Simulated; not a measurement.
```cif
data_w
_symmetry_space_group_name_H-M 'P 1'
_symmetry_Int_Tables_number 1
_cell_length_a 9.9700
_cell_length_b 9.9700
_cell_length_c 3.4729
_cell_angle_alpha 90.000
_cell_angle_beta 90.000
_cell_angle_gamma 90.000
_cell_volume 345.21
loop_
_atom_site_label
_atom_site_type_symbol
_atom_site_fract_x
_atom_site_fract_y
_atom_site_fract_z
_atom_site_occupancy
W1 W 0.50000 0.50000 0.00000 1
W2 W 0.36890 0.36890 0.50000 1
W3 W 0.36890 0.63110 0.50000 1
W4 W 0.63110 0.36890 0.50000 1
W5 W 0.63110 0.63110 0.50000 1
_calc_subject 'W wire along [100], 5 atoms a period: bands along the axis'
_calc_method 'DFT PBE, plane waves, PAW; relaxation of a wire's period; PAW set soft_1 (and 1 further level or step)'
_calc_program 'unnamed code'
_calc_settings_of_one_run 'cutoff 420 eV, 1×1×26 k-mesh, Fermi-Dirac occupations, smearing width 0.05 eV, PAW set soft 1'
_calc_cost '2 runs, 55 s in all on 4 threads of Intel Xeon Platinum 8259CL at 2.50GHz (Skylake/Cascade Lake), shared host (the runs of this entry)'
_calc_notes 'Values taken over the cell’s volume include its vacuum. Spin-orbit coupling is left out. Spin-orbit coupling is left out, which matters for the bands of heavy atoms.'
_calc_cell_length_pbe '3.473 Å'
_calc_ballistic_conductance_by_band_crossings_a_lower_bound_pbe '7 G₀'
```

[Logs are printed without paths, hosts, clocks, repeated set-up lines and the standing remarks that a program may print on its own settings, such as how far it seeks lower states.]

[Hosts, paths, dates, database ids (printed as entryN), source tags and the programs' standing remarks are cut or masked in the printed files.]
